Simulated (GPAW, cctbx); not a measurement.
## What do these deviations say about the bonding?

BeZn3Se4, P-43m (no. 215), a = 5.5955 Å, b = 5.5955 Å, c = 5.5955 Å, α = 90.00°, β = 90.00°, γ = 90.00°.

| atom | mult. | x | y | z |
| --- | --- | --- | --- | --- |
| Se1 | 4 | 0.2357 | 0.2357 | 0.2357 |
| Zn1 | 3 | 0 | 1/2 | 1/2 |
| Be1 | 1 | 0 | 0 | 0 |

The cell is our own: ordered zincblende alloy in the eight-atom cube, 1 of 4 Zn sites given to Be.

Absolute values of the static structure factors of the conventional cell from DFT (PBE, GPAW) against free spherical atoms, in electrons:

```
hkl  d (Å)  free atoms  crystal
010  5.596       13.61    13.43
011  3.957       23.27    23.14
111  3.231      139.82   140.29
020  2.798       32.50    32.96
021  2.502       31.69    31.59
121  2.284       29.10    28.99
022  1.978      164.99   164.71
122  1.865       11.88    11.87
030  1.865       45.93    45.84
031  1.770       21.76    21.75
```

**Question.** Which way does charge move, and which reflections show it best?

Project each element's phase sum on the total phase. |F| rises if density moves to atoms that scatter in phase and falls if it moves to atoms that scatter against it; the rule is for low angles, since changes of shape take over beyond. Where all elements are in phase the terms compete, and the compactness of the donor's and the acceptor's density matters too.

| hkl | Se in phase | Zn in phase | Be in phase | change (e) | (%) |
| --- | --- | --- | --- | --- | --- |
| 010 | -0.4 | +1.0 | -1.0 | -0.18 | -1.3 |
| 011 | 0.0 | +1.0 | -1.0 | -0.13 | -0.6 |
| 111 | +3.2 | +1.7 | +0.6 | +0.47 | +0.3 |
| 020 | +3.9 | -3.0 | -1.0 | +0.46 | +1.4 |
| 021 | +0.4 | +1.0 | -1.0 | -0.10 | -0.3 |
| 121 | +0.5 | +0.8 | -0.8 | -0.11 | -0.4 |
| 022 | +3.9 | +3.0 | +1.0 | -0.28 | -0.2 |
| 122 | -0.3 | +1.0 | -1.0 | -0.01 | 0.0 |

Low-angle reflections that set elements apart and change by more than 0.05 e: 010, 011, 020, 021 and 121 (122 hardly moves and tells little). The signs fit a gain of density on Se and a loss on Zn and Be. The best witness is 020, +1.4 %, where Se enters with +3.9. The real-space density agrees: Voronoi charges Se -0.19, Zn +0.24, Be +0.04 e. The shortest bond, Se–Be, has Δρ = +0.12 e/Å³ at its midpoint, a covalent bond charge.

Wall times of the underlying runs (BeZn3Se4), on shared hosts:

| program | run | level | atoms | k-mesh | cutoff | hardware | wall time |
| --- | --- | --- | --- | --- | --- | --- | --- |
| GPAW | relaxation | PBE | 8 | 4×4×4 | 650 eV | 4 MPI ranks of AMD EPYC 7B13 (Zen 3) | 88 s |
| GPAW | SCF and density | PBE | 8 | 4×4×4 | 600 eV | 4 MPI ranks of AMD EPYC 7B13 (Zen 3) | 16 s |
| cctbx | structure factors | – | – | – | – | 1 thread of AMD EPYC 7B13 (Zen 3) | 0.35 s |

Each time is that of one step. Some steps read the files of earlier runs, which need not all be listed here.

[Outputs are excerpts: Python notices, other lines and further rows are left out; steps that failed or that the build refused (PBEsol, TPSS) are not shown.]

[Logs are printed without paths, hosts, clocks, repeated set-up lines and the standing remarks that a program may print on its own settings, such as how far it seeks lower states.]
